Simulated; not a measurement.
## 1T-SnSSe 3 layers, AA: dipole of the cell against applied field, fitted and tested on a withheld row

System: 1T-SnSSe 3 layers, AA, 3 Se, 3 Sn and 3 S in the cell. Cell as run: a = 3.751, b = 3.751, c = 32.902 Å, angles 90.0, 90.0, 120.0°, 9 atoms. From the study “3-layer 1T-SnSSe (AA) in a perpendicular field”.

Method: plane-wave DFT, PBE-D3(BJ), built-in PAW; response to a field along the normal, atoms held. The program's warnings: xc potential rough in thin density. Semilocal functionals give gaps that are too small, and excitons are not included. Spin-orbit coupling is left out, which matters for the bands of elements this heavy.

Computed values, one withheld:

```
applied field (V/Å)  dipole of the cell (e·Å)
              -0.25                   -0.3101
              -0.03                   -0.0794
                  0                   -0.0479
               0.03                   -0.0164
               0.15                         ?
               0.25                    0.2154
```

Q: Fit the rows given and predict the dipole of the cell at applied field = 0.15 V/Å.

**Law.** In a weak field the induced dipole is proportional to the field, so the points should lie on a straight line whose intercept is the permanent dipole. In symbols, p = c0 + c1 F, with dipole of the cell in e·Å.

**Fit.** Least squares on 5 rows: the means are 0 for F and -0.04768 for the value; the sums about the means are Sxx = 0.1268 and Sxy = 0.133265. So c1 = Sxy/Sxx = 1.05099 and c0 = -0.04768 − c1 × 0 = -0.04768.

```
applied field (V/Å)  computed       fit  computed − fit
              -0.25   -0.3101  -0.31043         0.00033
              -0.03   -0.0794  -0.07921        -0.00019
                  0   -0.0479  -0.04768        -0.00022
               0.03   -0.0164  -0.01615        -0.00025
               0.25    0.2154   0.21507         0.00033
```

The slope, 1.05 e Å²/V, is the response of the cell; times 14.40 eV Å it is a polarisability volume α of 15.1 Å³. Over the cell's area of 12.19 Å², 4πα/A = 15.6 Å, which in a slab model is d (1 − 1/ε).

**Prediction.** At applied field = 0.15 V/Å the law predicts 0.10997 e·Å. The computed value is 0.1099 e·Å, within one unit of its last digit of the prediction. The row lies between fitted rows, so this is an interpolation. The miss is of the size of the rounding of the printed values.

Measured cost of this study's runs, whether or not they are used above (PBE-D3(BJ), SnSeS, 9 atoms, k-mesh 12×12×1, cutoff 420 eV), all on 4 threads of Intel Xeon Platinum 8488C (Sapphire Rapids), shared host:

| run | runs | wall time |
| --- | --- | --- |
| SCF, bands and DOS | 2 | 35 to 36 s each |
| SCF and bands | 4 | 22 s each |

[Logs are printed without paths, hosts, clocks, repeated set-up lines and the standing remarks that a program may print on its own settings, such as how far it seeks lower states.]

[Hosts, paths, dates, database ids (printed as entryN), source tags and the programs' standing remarks are cut or masked in the printed files.]

[Maps of the electrostatic potential energy from the program leave out the sawtooth potential of an applied field or a dipole correction, so their vacuum need not be flat; planar profiles and work functions include it.]
